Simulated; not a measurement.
# Simulated STM of Cu(100)-(3x1)-Li, hollow site, part 2 of 3

Aim: Tersoff-Hamann images and vacuum spectra of Cu(100)-(3x1)-Li, hollow site.

Plane-wave DFT, PBE-D3(BJ), built-in PAW (the session's first sound run).

So far, work function, upper face (eV): step 2 (relaxing the slab) 2.98.

## 3. Images and spectra

This step: plane-wave DFT, PBE-D3(BJ), built-in PAW; Tersoff-Hamann images.

In the Tersoff-Hamann model the current follows the density of the states between the Fermi level and the bias, at the tip's place. That density is a faint tail, so the mesh is dense, empty bands are added and converged tightly, and narrow windows give the spectrum.

input.yaml reads:

```yaml
crystal:
  lattice:
    - [7.6579664403, 0.0, 0.0]
    - [0.0, 2.5526554801, 0.0]
    - [0.0, 0.0, 24.3572602812]
  atoms:
    - { symbol: Cu, position: [0.1666666667, 0.5, 0.3489719247] }
    - { symbol: Cu, position: [0.5000000017, 0.5, 0.3489719247] }
    - { symbol: Cu, position: [0.8333333317, 0.5, 0.3489719247] }
    - { symbol: Cu, position: [1.7e-09, 0.0, 0.4230771393] }
    - { symbol: Cu, position: [0.3333333317, 0.0, 0.4230771393] }
    - { symbol: Cu, position: [0.6666666667, 0.0, 0.4230771393] }
    - { symbol: Cu, position: [0.1666666667, 0.5, 0.4958520266] }
    - { symbol: Cu, position: [0.5009834733, 0.5, 0.4961345278] }
    - { symbol: Cu, position: [0.8323498601, 0.5, 0.4961345278] }
    - { symbol: Cu, position: [-0.0026412325, 0.0, 0.5682892799] }
    - { symbol: Cu, position: [0.3359745659, 0.0, 0.5682892799] }
    - { symbol: Cu, position: [0.6666666667, 0.0, 0.5689561932] }
    - { symbol: Li, position: [0.1666666667, 0.5, 0.6401736987] }
kpoints:
  mp_grid: { grid: [8, 24, 1] }
hamiltonian:
  xc: pbe
  dispersion: d3bj
scf:
  occupations: { method: fermi_dirac, width: 0.05 }
  convergence: { dr2_threshold: 1.0e-09 }
  n_extra_bands: 26
efield:
  axis: 3
  dipole_correction: true
  ramp_position: 0.97
  ramp_width: 0.06
output:
  band_densities:
    - { e_range: [-0.05, 0] }
    - { e_range: [-0.4, 0] }
    - { e_range: [-1.2, 0] }
    - { e_range: [0, 0.05] }
    - { e_range: [0, 0.4] }
    - { e_range: [0, 1.2] }
    - { e_range: [-2.0, -1.8] }
    - { e_range: [-1.8, -1.6] }
    - { e_range: [-1.6, -1.4] }
    - { e_range: [-1.4, -1.2] }
    - { e_range: [-1.2, -1.0] }
    - { e_range: [-1.0, -0.8] }
    - { e_range: [-0.8, -0.6] }
    - { e_range: [-0.6, -0.4] }
    - { e_range: [-0.4, -0.2] }
    - { e_range: [-0.2, 0.0] }
    - { e_range: [0.0, 0.2] }
    - { e_range: [0.2, 0.4] }
    - { e_range: [0.4, 0.6] }
    - { e_range: [0.6, 0.8] }
    - { e_range: [0.8, 1.0] }
    - { e_range: [1.0, 1.2] }
    - { e_range: [1.2, 1.4] }
    - { e_range: [1.4, 1.6] }
    - { e_range: [1.6, 1.8] }
    - { e_range: [1.8, 2.0] }
  band_residual_tolerance: 0.0001
  dos: { projected: true, e_range: [-5, 4] }
  write_potential: true
  write_density: true
  volumetric_format: npy
```

On the command line:

```
$ dft run input.yaml --threads 4 --pin off --max-ram 6144MiB --backend cpu --events-out ev --progress --plain --runs-dir out
```

Numbers of over 12 decimals in the logs are rounded to 6 here.

Output:

```text
[...]
Crystal: 13 atoms, lattice volume = 476.139 Å³
Basis set: ecut = 420 eV, 9357 PW (Γ)
Bands: 142, of which v1, the nominal top of the filled ones, is band 116 counted from 1 (115 counted from 0)
Symmetry: 4 space group operations
[...]
k-points: 65 of 192
[...]
SCF iter   1: F=—  HF=-79708.676630 eV  |F-HF|=—  |Δ(HF+E_count)|=         —  Δρ=2.64e-3  dr2=3.96e-1  ethr=1.77e-3  p=0.190 e·Å  D=7.21e-2 V/Å  ΔV_dip=-1.75 eV  dr2_dipole=9.07e-2  V_vac-E_F(+/−)=2.74/4.49 eV  ⟨swp⟩=7.4  Hψ=39308  notcnv=0  defer=647
[...]
SCF iter  15: F=-79708.665348 eV  HF=-79708.665348 eV  |F-HF|=1.59e-9  |Δ(HF+E_count)|=   1.60e-8  Δρ=3.16e-7  dr2=3.60e-10  ethr=1.00e-12  p=0.172 e·Å  D=6.52e-2 V/Å  ΔV_dip=-1.59 eV  dr2_dipole=1.97e-12  V_vac-E_F(+/−)=2.97/4.56 eV  ⟨swp⟩=19.6  Hψ=45340  notcnv=0
SCF 1 converged in 15 iterations: F = -79708.665348 eV  dr2 = 3.60e-10
[...]
WARN: The output density's exchange-correlation potential varies sharply where the density is thin. Do not read a vacuum level from v_tot or v_xc, or from such a field of the output density. On a cell that repeats whose density bears no net charge and no dipole along the vacuum's axis use v_es (v_loc + v_h of the components); under efield.dipole_correction with no amplitude use v_es + v_field, which holds any externa [...]
SCF converged after 15 iterations
Free energy (F): -79708.665348 eV
[...]
Internal energy: -79708.627002 eV  (E = F + TS)
E sigma→0 (E₀):  -79708.646175 eV
Entropy (-TS):   -0.038346 eV (-2.950 meV/atom)
Fermi energy:    2.577361 eV
Dipole field:    D = 0.065226 V/Å  (p = 0.171630 e·Å, saw-weighted, corrected)
Work function:   Φ+ = 2.9695 eV   Φ− = 4.5582 eV
[...]
--- Band table (eV; the first three rows and the last of 65) ---
  k-point 0: bands = [... 112 lower, 1.0729, 1.0958, 1.1162, 1.1372, 1.5072, 1.7873, 2.0557, 3.0211, ... 22 higher]
  k-point 1: bands = [... 112 lower, 1.0693, 1.0913, 1.0930, 1.1366, 1.5968, 1.8652, 2.1278, 3.0847, ... 22 higher]
  k-point 2: bands = [... 112 lower, 1.0713, 1.0883, 1.0981, 1.1389, 1.8057, 2.0650, 2.3197, 3.2574, ... 22 higher]
  k-point 64: bands = [... 112 lower, 2.7594, 3.2992, 3.3998, 3.4285, 3.5606, 3.7954, 4.8779, 4.9764, ... 22 higher]
--- Band densities, each state counted as filled ---
  window                                       electrons  max residual (eV)  cut levels
  e_range: [-0.05, 0]                           0.333333             3.6e-6           0
  e_range: [-0.4, 0]                            1.822917             3.6e-6           0
  e_range: [-1.2, 0]                            5.718750             3.6e-6           0
  e_range: [0, 0.05]                            0.177083             3.4e-6           0
  e_range: [0, 0.4]                             1.718750             5.0e-5           0
  e_range: [0, 1.2]                             5.281250             5.0e-5           0
  e_range: [-2, -1.8]                           9.895833             1.1e-6           0
  e_range: [-1.8, -1.6]                        11.916667             1.3e-6           0
  e_range: [-1.6, -1.4]                         8.218750             2.2e-6           0
  e_range: [-1.4, -1.2]                         1.739583             1.7e-6           0
  e_range: [-1.2, -1]                           1.229167             1.8e-6           0
  e_range: [-1, -0.8]                           0.750000             2.4e-6           0
  e_range: [-0.8, -0.6]                         1.052083             1.6e-6           0
  e_range: [-0.6, -0.4]                         0.864583             2.2e-6           0
  e_range: [-0.4, -0.2]                         1.072917             1.6e-6           0
  e_range: [-0.2, 0]                            0.750000             3.6e-6           0
  e_range: [0, 0.2]                             0.989583             3.1e-5           0
  e_range: [0.2, 0.4]                           0.729167             5.0e-5           0
  e_range: [0.4, 0.6]                           0.843750             4.7e-5           0
  e_range: [0.6, 0.8]                           0.979167             4.7e-5           0
  e_range: [0.8, 1]                             0.843750             2.8e-5           0
  e_range: [1, 1.2]                             0.895833             4.7e-5           0
  e_range: [1.2, 1.4]                           0.916667             2.8e-5           0
  e_range: [1.4, 1.6]                           0.770833             2.9e-5           0
  e_range: [1.6, 1.8]                           0.927083             3.2e-5           0
  e_range: [1.8, 2]                             0.843750             3.5e-5           0
```

Elapsed: 4.7 min, on 4 threads of Arm Neoverse V1, shared host; peak memory 4.6 GiB; 18 min of CPU time.

Reading the cycles: dr2 is the Hartree energy of the density residual (eV), the measure of convergence; HF is the Harris–Foulkes estimate of the energy, which meets the free energy F at convergence.

This step gave:

```
energy at zero smearing        : -79708.6462 eV
work function, upper face      : 2.969 eV
work function, lower face      : 4.558 eV
dipole along the normal        : 0.1716 e·Å
decay constant at -0.05 V      : 0.8925 Å⁻¹
decay constant at -0.4 V       : 0.9078 Å⁻¹
decay constant at -1.2 V       : 0.9244 Å⁻¹
decay constant at +0.05 V      : 0.9065 Å⁻¹
decay constant at +0.4 V       : 0.8930 Å⁻¹
decay constant at +1.2 V       : 0.7542 Å⁻¹
step between the vacuum levels : -1.589 eV
```

Tip height over the top atom over a1 and a2. Constant current at the density 2.215e-06 e/Å^3, sample bias +0.05 V.

Ten even steps from '_' (3.15 Å) to '@' (4.34 Å):
```
%%@@@@@@@@@@@@@@@@%%##**++==--::..______..::--==++**##
%%@@@@@@@@@@@@@@@@%%##**++==--::..______..::--==++**##
%%@@@@@@@@@@@@@@@@%%##**++==--::..______..::--==++**##
%%@@@@@@@@@@@@@@@@%%##**++==--::..______..::--==++**##
%%@@@@@@@@@@@@@@@@%%##**++==--::..______..::--==++**##
%%@@@@@@@@@@@@@@@@%%##**++==--::..______..::--==++**##
%%@@@@@@@@@@@@@@@@%%##**++==--::..______..::--==++**##
%%@@@@@@@@@@@@@@@@%%##**++==--::..______..::--==++**##
%%@@@@@@@@@@@@@@@@%%##**++==--::..______..::--==++**##
%%@@@@@@@@@@@@@@@@%%##**++==--::..______..::--==++**##
%%@@@@@@@@@@@@@@@@%%##**++==--::..______..::--==++**##
%%@@@@@@@@@@@@@@@@%%##**++==--::..______..::--==++**##
%%@@@@@@@@@@@@@@@@%%##**++==--::..______..::--==++**##
%%@@@@@@@@@@@@@@@@%%##**++==--::..______..::--==++**##
%%@@@@@@@@@@@@@@@@%%##**++==--::..______..::--==++**##
%%@@@@@@@@@@@@@@@@%%##**++==--::..______..::--==++**##
%%@@@@@@@@@@@@@@@@%%##**++==--::..______..::--==++**##
%%@@@@@@@@@@@@@@@@%%##**++==--::..______..::--==++**##
```
Columns: a1 from 0 to 0.963; rows upwards: a2 from 0 to 0.944.

Tip height over the top atom over a1 and a2. Constant current at the density 3.584e-04 e/Å^3, sample bias +1.2 V.

Ten even steps from '0' (2.45 Å) to '9' (4.44 Å):
```
899999999887654210001245678
899999999887654210001245678
899999999887654210001245678
899999999887654210001245678
899999999887654210001245678
899999999887654210001245678
899999999887654210001245678
899999999887654210001245678
899999999887654210001245678
899999999887654210001245678
899999999887654210001245678
899999999887654210001245678
899999999887654210001245678
899999999887654210001245678
899999999887654210001245678
899999999887654210001245678
899999999887654210001245678
899999999887654210001245678
```
Columns: a1 from 0 to 0.963; rows upwards: a2 from 0 to 0.944.

Tip height over the top atom over a1 and a2. Constant current at the density 7.627e-06 e/Å^3, sample bias -0.05 V.

Ten even steps from '_' (2.90 Å) to '@' (4.38 Å):
```
%%@@@@@@@@@@@@@@@@%%####**++--::..______..::--++**####
%%@@@@@@@@@@@@@@@@%%####**++--::..______..::--++**####
%%@@@@@@@@@@@@@@@@%%####**++--::..______..::--++**####
%%@@@@@@@@@@@@@@@@%%####**++--::..______..::--++**####
%%@@@@@@@@@@@@@@@@%%####**++--::..______..::--++**####
%%@@@@@@@@@@@@@@@@%%####**++--::..______..::--++**####
%%@@@@@@@@@@@@@@@@%%####**++--::..______..::--++**####
%%@@@@@@@@@@@@@@@@%%####**++--::..______..::--++**####
%%@@@@@@@@@@@@@@@@%%####**++--::..______..::--++**####
%%@@@@@@@@@@@@@@@@%%####**++--::..______..::--++**####
%%@@@@@@@@@@@@@@@@%%####**++--::..______..::--++**####
%%@@@@@@@@@@@@@@@@%%####**++--::..______..::--++**####
%%@@@@@@@@@@@@@@@@%%####**++--::..______..::--++**####
%%@@@@@@@@@@@@@@@@%%####**++--::..______..::--++**####
%%@@@@@@@@@@@@@@@@%%####**++--::..______..::--++**####
%%@@@@@@@@@@@@@@@@%%####**++--::..______..::--++**####
%%@@@@@@@@@@@@@@@@%%####**++--::..______..::--++**####
%%@@@@@@@@@@@@@@@@%%####**++--::..______..::--++**####
```
Columns: a1 from 0 to 0.963; rows upwards: a2 from 0 to 0.944.

Tip height over the top atom over a1 and a2. Constant current at the density 2.444e-05 e/Å^3, sample bias -0.4 V.

Values in Å, 12 rows by 16 columns, each cell a mean:
```
4.21 4.32 4.37 4.37 4.31 4.20 4.02 3.77 3.48 3.15 2.91 2.93 3.16 3.50 3.79 4.03
4.21 4.32 4.37 4.37 4.31 4.20 4.02 3.77 3.48 3.14 2.91 2.93 3.16 3.50 3.79 4.03
4.21 4.32 4.37 4.37 4.31 4.20 4.02 3.77 3.47 3.14 2.91 2.92 3.16 3.50 3.79 4.03
4.21 4.32 4.37 4.37 4.31 4.20 4.02 3.77 3.47 3.14 2.91 2.92 3.16 3.50 3.79 4.03
4.21 4.32 4.37 4.37 4.31 4.20 4.02 3.77 3.47 3.14 2.91 2.92 3.16 3.50 3.79 4.02
4.21 4.32 4.37 4.37 4.31 4.20 4.02 3.77 3.47 3.14 2.91 2.92 3.16 3.50 3.79 4.02
4.21 4.32 4.37 4.37 4.31 4.20 4.02 3.77 3.47 3.14 2.91 2.92 3.16 3.50 3.79 4.02
4.21 4.32 4.37 4.37 4.31 4.20 4.02 3.77 3.47 3.14 2.91 2.92 3.16 3.50 3.79 4.02
4.21 4.32 4.37 4.37 4.31 4.20 4.02 3.77 3.47 3.14 2.91 2.92 3.16 3.50 3.79 4.03
4.21 4.32 4.37 4.37 4.31 4.20 4.02 3.77 3.48 3.14 2.91 2.93 3.16 3.50 3.79 4.03
4.21 4.32 4.37 4.37 4.31 4.20 4.02 3.77 3.48 3.15 2.91 2.93 3.16 3.50 3.79 4.03
4.21 4.32 4.37 4.37 4.31 4.20 4.02 3.77 3.48 3.15 2.91 2.93 3.16 3.50 3.79 4.03
```
Columns: a1 from 0 to 0.963; rows upwards: a2 from 0 to 0.944.

Density over a1 and a2. Constant height 4 Å over the top atom, sample bias +1.2 V.

Ten even steps from '0' (0.73 × 1e-4 e/Å³) to '9' (7.40 × 1e-4 e/Å³):
```
678999987653211000000011235
678999987653211000000011235
678999987653211000000011235
678999987653211000000011235
678999987653211000000011235
678999987653211000000011235
678999987653211000000011235
678999987653211000000011235
678999987653211000000011235
678999987653211000000011235
678999987653211000000011235
678999987653211000000011235
678999987653211000000011235
678999987653211000000011235
678999987653211000000011235
678999987653211000000011235
678999987653211000000011235
678999987653211000000011235
```
Columns: a1 from 0 to 0.963; rows upwards: a2 from 0 to 0.944.

Local density of states 4 A over the top atom against energy, zero at the Fermi level; values in e/(Å³ eV):

| energy (eV) | mean over the cell | over Li (atom 13) | over Cu (atom 10) |
| --- | --- | --- | --- |
| -1.90 | 2.2e-6 | 3.8e-6 | 2.9e-6 |
| -1.70 | 2.9e-6 | 5.2e-6 | 3.8e-6 |
| -1.50 | 2.8e-6 | 5.0e-6 | 3.6e-6 |
| -1.30 | 3.9e-6 | 7.3e-6 | 5.3e-6 |
| -1.10 | 7.0e-6 | 1.4e-5 | 9.8e-6 |
| -0.90 | 1.4e-5 | 2.8e-5 | 1.9e-5 |
| -0.70 | 2.8e-5 | 5.2e-5 | 3.7e-5 |
| -0.50 | 5.2e-5 | 1.0e-4 | 7.1e-5 |
| -0.30 | 6.6e-5 | 1.3e-4 | 9.1e-5 |
| -0.10 | 5.6e-5 | 1.2e-4 | 8.0e-5 |
| -0.03 | 1.5e-4 | 3.1e-4 | 2.1e-4 |
| 0.03 | 4.4e-5 | 8.5e-5 | 6.0e-5 |
| 0.10 | 6.7e-5 | 1.4e-4 | 9.3e-5 |
| 0.30 | 8.8e-5 | 1.8e-4 | 1.2e-4 |
| 0.50 | 3.4e-4 | 7.1e-4 | 4.7e-4 |
| 0.70 | 3.1e-4 | 6.4e-4 | 4.3e-4 |
| 0.90 | 5.3e-4 | 0.00109 | 7.3e-4 |
| 1.10 | 4.5e-4 | 9.4e-4 | 6.4e-4 |
| 1.30 | 4.8e-4 | 9.4e-4 | 6.5e-4 |
| 1.50 | 4.9e-4 | 9.7e-4 | 6.7e-4 |
| 1.70 | 0.00142 | 0.00290 | 0.00196 |
| 1.90 | 7.3e-4 | 0.00139 | 9.8e-4 |

States from -0.4 to 0 eV. The planar mean of the window's density by height over the top atom:

| height over the top atom (Å) | planar mean of the window's density (e/Å³) |
| --- | --- |
| 1.50 | 0.00140 |
| 1.75 | 0.00101 |
| 2.00 | 7.1e-4 |
| 2.25 | 4.9e-4 |
| 2.50 | 3.3e-4 |
| 2.75 | 2.2e-4 |
| 3.00 | 1.4e-4 |
| 3.25 | 9.3e-5 |
| 3.50 | 6.0e-5 |
| 3.75 | 3.8e-5 |
| 4.00 | 2.4e-5 |
| 4.25 | 1.5e-5 |
| 4.50 | 9.7e-6 |
| 4.75 | 6.1e-6 |
| 5.00 | 3.8e-6 |
| 5.25 | 2.3e-6 |
| 5.50 | 1.4e-6 |
| 5.75 | 8.9e-7 |
| 6.00 | 5.5e-7 |
| 6.25 | 3.4e-7 |
| 6.50 | 2.1e-7 |
| 6.75 | 1.3e-7 |
| 7.00 | 7.6e-8 |

Projected DOS per atom over height of the atomic layer and energy from the Fermi level. Layers: Cu3 Cu3 Cu3 Cu3 Li from below.

Ten even steps from '0' (0.01 states/eV) to '9' (5.23 states/eV), each cell a mean:
```
00000
00000
00000
00000
00000
00000
00000
00000
00000
00000
00000
00000
10000
96550
95680
95590
66680
45550
24340
15420
13420
01200
```
Columns: height of the atomic layer (Å) from 8.5 to 15.6; rows upwards: energy from the Fermi level (eV) from -4.97 to 3.92.

Band density in the ca plane at fractional y = 0.500, with atoms of Cu and Li within 0.2 Å of it.

Ten steps, logarithmic in the rise over the least value, from '0' (0.00 × 1e-2 Å⁻³) to '9' (3.76 × 1e-2 Å⁻³), each cell a mean:
```
11233332222222233333333332221100000000000000
11233432222222454333333322211100000000000000
11235762112224786333333322111000000000000000
11246863112224897323333221110000000000000000
01234542112223575333333221100000000000000000
01233332222222343323333221100000000000000000
01233332222222222223333221100000000000000000
01233332222222233223333221100000000000000000
01234432222222454333333221100000000000000000
11235752112224796323333221100000000000000000
11236863112224897333333222110000000000000000
11234542122223575333333322111000000000000000
11233332222222333333333332221100000000000000
12233332222222233333333333222110000000000000
12333322222333333333333333322110000000000000
12343432223333454343333322332211000000000000
13456863123333796444433233232211000000000000
13457973123334897444433233233211000000000000
12344642223333575344333222232211000000000000
12333322223333333333333322332211000000000000
12233322222222233333333333222110000000000000
```
Columns run along c (16.0 Å, from fractional 0.28 to 0.93 of the cell), rows up along a (7.7 Å). Atoms in or near the plane, at fractional coordinates: Cu at (0.35, 0.17), Cu at (0.35, 0.50), Cu at (0.35, 0.83), Cu at (0.50, 0.17), Cu at (0.50, 0.50), Cu at (0.50, 0.83), Li at (0.64, 0.17).

Band density in the ca plane at fractional y = 0.500, with atoms of Cu and Li within 0.2 Å of it.

Ten steps, logarithmic in the rise over the least value, from '0' (0.00 Å⁻³) to '9' (0.22 Å⁻³), each cell a mean:
```
11233322222222233333333222211000000000000000
11233432222223454333332221110000000000000000
11236863122224796323332211100000000000000000
11346973122224897322322211000000000000000000
01234642222223575322332211000000000000000000
01233332222222333223332211000000000000000000
01223322222222222223333211000000000000000000
01223322222222222223333211000000000000000000
01234432222223454323332211000000000000000000
11346863122224796322322211000000000000000000
11346973112224897322322211100000000000000000
11234652122223575323332221110000000000000000
11233332222222333333333222111000000000000000
11233322222222222233333322211100000000000000
11233322222222233333333322221100000000000000
12334432222223454333333222222110000000000000
12346863122234796333332223122110000000000000
12347973122234897333332233122110000000000000
12344652122223575333333222222110000000000000
12233322222222333333333322221110000000000000
11233322222222222233333322221100000000000000
```
Columns run along c (16.0 Å, from fractional 0.28 to 0.93 of the cell), rows up along a (7.7 Å). Atoms in or near the plane, at fractional coordinates: Cu at (0.35, 0.17), Cu at (0.35, 0.50), Cu at (0.35, 0.83), Cu at (0.50, 0.17), Cu at (0.50, 0.50), Cu at (0.50, 0.83), Li at (0.64, 0.17).

Band density in the ca plane at fractional y = 0.500, with atoms of Cu and Li within 0.2 Å of it.

Ten steps, logarithmic in the rise over the least value, from '0' (0.00 × 1e-1 Å⁻³) to '9' (8.82 × 1e-1 Å⁻³), each cell a mean:
```
01222321111112222222222221110000000000000000
01234542111122343222222211100000000000000000
01236973111123786222222111000000000000000000
01247973111124797322221110000000000000000000
01235752111122565222221110000000000000000000
01223431111222232222222110000000000000000000
01122221112222221112222110000000000000000000
01222321111222222112222110000000000000000000
01234542111122343222222110000000000000000000
01246973111123786222221110000000000000000000
01247973111124797322221111000000000000000000
01235752111123564222222111000000000000000000
01223431111122232222222211100000000000000000
01122221112212222222222221110000000000000000
01222321112222222222222222111000000000000000
01234542111122343222222211111000000000000000
01236963111123786322222122111100000000000000
01247973111124897322222122111100000000000000
01235752111123564222222111111100000000000000
01223431111122232222222221111000000000000000
01122221112212222222222222111000000000000000
```
Columns run along c (16.0 Å, from fractional 0.28 to 0.93 of the cell), rows up along a (7.7 Å). Atoms in or near the plane, at fractional coordinates: Cu at (0.35, 0.17), Cu at (0.35, 0.50), Cu at (0.35, 0.83), Cu at (0.50, 0.17), Cu at (0.50, 0.50), Cu at (0.50, 0.83), Li at (0.64, 0.17).

By hand: a state at energy E under a flat barrier decays with κ = 0.512 √(barrier in eV) Å⁻¹. For the window at +0.05 V the mean barrier is 2.97 − (+0.03) = 2.94 eV, so κ = 0.88 Å⁻¹ for states at the zone centre; the fit gives 0.91 Å⁻¹. It is larger, as for states with momentum along the surface, which decay faster.

Over the biases and setpoints the corrugation runs from 1.2 to 2.0 Å.

(Part 2 of 3 ends here.)

[Logs are printed without paths, hosts, clocks, repeated set-up lines and the standing remarks that a program may print on its own settings, such as how far it seeks lower states.]

[Hosts, paths, dates, database ids (printed as entryN), source tags and the programs' standing remarks are cut or masked in the printed files.]
